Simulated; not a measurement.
## MoSi2As4 bilayer, AB: dipole of the cell against applied field, fitted and tested on a withheld row

System: MoSi2As4 bilayer, AB, 8 As, 4 Si and 2 Mo in the cell. Cell as run: a = 3.558, b = 3.558, c = 40.945 Å, angles 90.0, 90.0, 120.0°, 14 atoms. From the study “MoSi2As4 bilayer (AB) in a perpendicular field”.

Method: plane-wave DFT, PBE-D3(BJ), built-in PAW; response to a field along the normal, atoms held. The program's warnings: vacuum below Fermi and xc potential rough in thin density. Semilocal functionals give gaps that are too small, and excitons are not included. The field series itself is without spin-orbit coupling. The outer anions sit over the metal atoms, one of several polytypes of such layers and not the lowest for every compound.

The table, with one value held back:

| applied field (V/Å) | dipole of the cell (e·Å) |
| --- | --- |
| -0.25 | -0.3653 |
| -0.03 | -0.0460 |
| 0 | -0.0024 |
| 0.03 | 0.0411 |
| 0.15 | ? |
| 0.25 | 0.3606 |

What dipole of the cell should the row at applied field = 0.15 V/Å hold? Fit a suitable law to the other rows.

**Law.** In a weak field the induced dipole is proportional to the field, so the points should lie on a straight line whose intercept is the permanent dipole. In symbols, p = c0 + c1 F, with dipole of the cell in e·Å.

**Fit.** Least squares on 5 rows: the means are 0 for F and -0.0024 for the value; the sums about the means are Sxx = 0.1268 and Sxy = 0.184088. So c1 = Sxy/Sxx = 1.4518 and c0 = -0.0024 − c1 × 0 = -0.0024.

| applied field (V/Å) | computed | fit | computed − fit |
| --- | --- | --- | --- |
| -0.25 | -0.3653 | -0.36535 | 0.00005 |
| -0.03 | -0.0460 | -0.04595 | -0.00005 |
| 0 | -0.0024 | -0.00240 | 0.00000 |
| 0.03 | 0.0411 | 0.04115 | -0.00005 |
| 0.25 | 0.3606 | 0.36055 | 0.00005 |

The slope, 1.45 e Å²/V, is the response of the cell; times 14.40 eV Å it is a polarisability volume α of 20.9 Å³. Over the cell's area of 10.97 Å², 4πα/A = 24 Å, which in a slab model is d (1 − 1/ε).

**Prediction.** At applied field = 0.15 V/Å the law predicts 0.21537 e·Å. The computed value is 0.2153 e·Å, within one unit of its last digit of the prediction. The row lies between fitted rows, so this is an interpolation. The miss is of the size of the rounding of the printed values.

Wall times in the study that this comes from, which may hold more runs than are used here (PBE-D3(BJ), Si2MoAs4, 14 atoms, k-mesh 18×18×1, cutoff 420 eV), all on 4 threads of Intel Xeon Platinum 8375C at 2.90GHz (Ice Lake), shared host:

| run | runs | wall time |
| --- | --- | --- |
| SCF, bands and DOS | 2 | 2 to 2.1 min each |
| SCF and bands | 4 | 82 to 91 s each |

[Hosts, paths, dates, database ids (printed as entryN), source tags and the programs' standing remarks are cut or masked in the printed files.]

[Maps of the electrostatic potential energy from the program leave out the sawtooth potential of an applied field or a dipole correction, so their vacuum need not be flat; planar profiles and work functions include it.]
